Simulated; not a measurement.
# MgTiS3 (model cell, started as cubic perovskite with Ti in the octahedra), mode at Γ of 21.2i cm⁻¹, pattern of space group no. 4: energy from the parent against largest atomic shift, fitted and tested on a withheld row

System: MgTiS3 (model cell, started as cubic perovskite with Ti in the octahedra), mode at Γ of 21.2i cm⁻¹, pattern of space group no. 4, 2 Mg, 2 Ti and 6 S in the cell. Cell as run: a = 4.178, b = 8.211, c = 6.393 Å, angles 90.0, 90.0, 90.0°, 10 atoms. From the study “MgTiS3 in Pmc2_1, a phase reached by a soft mode: following an unstable mode”.

Method: DFT PBE, scalar-relativistic, plane waves, PAW; PAW set soft_1. Settings shared by all rows: cutoff 420 eV. How so shallow a well moves with the k mesh was not tested. Each path keeps the symmetry of its pattern, so a lower phase may lie along a pattern not tried. The starting cell was built on a prototype and not taken from a measurement, so the phase need not exist.

Results; the value marked ? is withheld:

| largest atomic shift (Å) | energy from the parent (meV/atom) |
| --- | --- |
| 0 | 0.000 |
| 0.04 | -0.010 |
| 0.08 | -0.032 |
| 0.14 | -0.028 |
| 0.22 | ? |
| 0.32 | 1.783 |
| 0.45 | 7.131 |

Q: Choose a law, fit it, and give the withheld energy from the parent (largest atomic shift = 0.22 Å).

**Law.** Measured from the parent, where it is zero, the energy is expanded in even powers of the amplitude, as for a mode whose two signs are alike. In symbols, E = c2 u² + c4 u⁴ + c6 u⁶, with energy from the parent in meV/atom.

**Fit.** Least squares on 5 rows gives c2 = -6.47077, c4 = 261.242 and c6 = -273.517.

| largest atomic shift (Å) | computed | fit | computed − fit |
| --- | --- | --- | --- |
| 0.04 | -0.010 | -0.0097 | -0.0003 |
| 0.08 | -0.032 | -0.0308 | -0.0012 |
| 0.14 | -0.028 | -0.0285 | 0.0005 |
| 0.32 | 1.783 | 1.7830 | 0.0000 |
| 0.45 | 7.131 | 7.1310 | 0.0000 |

The quadratic term is negative, so the parent is unstable along this mode; the fit's minimum lies at u = 0.112 Å, 0.0406 meV/atom down.

**Prediction.** At largest atomic shift = 0.22 Å the law predicts 0.2678 meV/atom. The computed value is 0.276 meV/atom, 0.0082 above the prediction. The row lies between fitted rows, so this is an interpolation. The miss is 13 times the rms residual of the fit, 0.0006.

Wall times in the study that this comes from, which may hold more runs than are used here (PBE, MgTiS3, cutoff 420 eV), all on 4 threads of Arm Neoverse V1, shared host:

| run | atoms | k-mesh | q-mesh | runs | wall time |
| --- | --- | --- | --- | --- | --- |
| SCF | 5 | 4×4×4 to 8×8×8 | – | 2 | 0.86 to 2.4 s each |
| cell relaxation | 5 | 8×8×8 | – | 2 | 5.1 to 8.3 s each |
| DFPT phonons | 5 | 8×8×8 | various | 2 | 46 s to 16 min each |
| SCF | 10 | 6×4×4 to 6×6×8 | – | 33 | 9.4 to 81 s each |
| cell relaxation | 10 | 6×4×4 to 10×6×6 | – | 6 | 22 s to 13 min each |
| DFPT phonons | 10 | 6×4×4 to 10×6×6 | – | 3 | 4.5 to 16 min each |
| SCF | 20 | 6×6×6 | – | 8 | 27 to 29 s each |
| cell relaxation | 20 | 6×6×6 | – | 1 | 3.3 min |

[Hosts, paths, dates, database ids (printed as entryN), source tags and the programs' standing remarks are cut or masked in the printed files.]
